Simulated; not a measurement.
Computed results, one entry a study.

### Simulated STM of Ag(110)-(1x3)-Tl surface alloy

The cell holds 15 atoms: 14 Ag and 1 Tl. Its edges and angles: a = 12.270 Å, b = 2.892 Å, c = 23.084 Å, α = 90.0°, β = 90.0°, γ = 90.0°. Vacuum lies along c.

```yaml
method: plane-wave DFT, PBE, built-in PAW; Tersoff-Hamann images (and 1 further level or step)
program: unnamed code
settings_of_one_run: cutoff 420 eV, 6×20×1 k-mesh, Fermi-Dirac occupations, smearing width 0.05 eV, surface Ag(110)-(1x3)-Tl surface alloy, biases (-0.3, -1, -2, 0.3, 1, 2) V, heights (2.5, 4) Å, PAW set soft 2
cost: 4 runs, 24 min in all on 4 threads of Arm Neoverse V2, shared host (the runs of this entry)
notes: The program’s warnings: xc potential rough in thin density. The in-plane cell was held at the value typed in, not relaxed. Spin-orbit coupling is left out, which matters for the bands of elements this heavy.
work_function: 3.98 eV
filled_states_sample_bias_minus_0p3_v_setpoint_the_mean_density_at_2p5_a: corrugation 1.5 Å, highest over Tl
filled_states_sample_bias_minus_0p3_v_setpoint_the_mean_density_at_4_a: corrugation 1.3 Å, highest over Tl
filled_states_sample_bias_minus_1_v_setpoint_the_mean_density_at_2p5_a: corrugation 1.3 Å, highest over Tl
filled_states_sample_bias_minus_1_v_setpoint_the_mean_density_at_4_a: corrugation 1.2 Å, highest over Tl
filled_states_sample_bias_minus_2_v_setpoint_the_mean_density_at_2p5_a: corrugation 1.2 Å, highest over Tl
filled_states_sample_bias_minus_2_v_setpoint_the_mean_density_at_4_a: corrugation 0.96 Å, highest over Tl
empty_states_sample_bias_plus_0p3_v_setpoint_the_mean_density_at_2p5_a: corrugation 1.5 Å, highest over Tl
empty_states_sample_bias_plus_0p3_v_setpoint_the_mean_density_at_4_a: corrugation 1.3 Å, highest over Tl
empty_states_sample_bias_plus_1_v_setpoint_the_mean_density_at_2p5_a: corrugation 0.96 Å, highest over Tl
empty_states_sample_bias_plus_1_v_setpoint_the_mean_density_at_4_a: corrugation 0.54 Å, highest over Tl
empty_states_sample_bias_plus_2_v_setpoint_the_mean_density_at_2p5_a: corrugation 1.1 Å, highest over Tl
empty_states_sample_bias_plus_2_v_setpoint_the_mean_density_at_4_a: corrugation 0.74 Å, highest over Tl
```

The bright spots lie over Tl in the filled states and over Tl in the empty states, with corrugations from 0.54 to 1.5 Å. Between 3 and 5 Å the density falls as exp(−2κz) with κ from 0.91 to 1.13 Å⁻¹, so the current drops by a factor of 6.2 to 9.7 per ångström.

[Logs are printed without paths, hosts, clocks, repeated set-up lines and the standing remarks that a program may print on its own settings, such as how far it seeks lower states.]

[Hosts, paths, dates, database ids (printed as entryN), source tags and the programs' standing remarks are cut or masked in the printed files.]
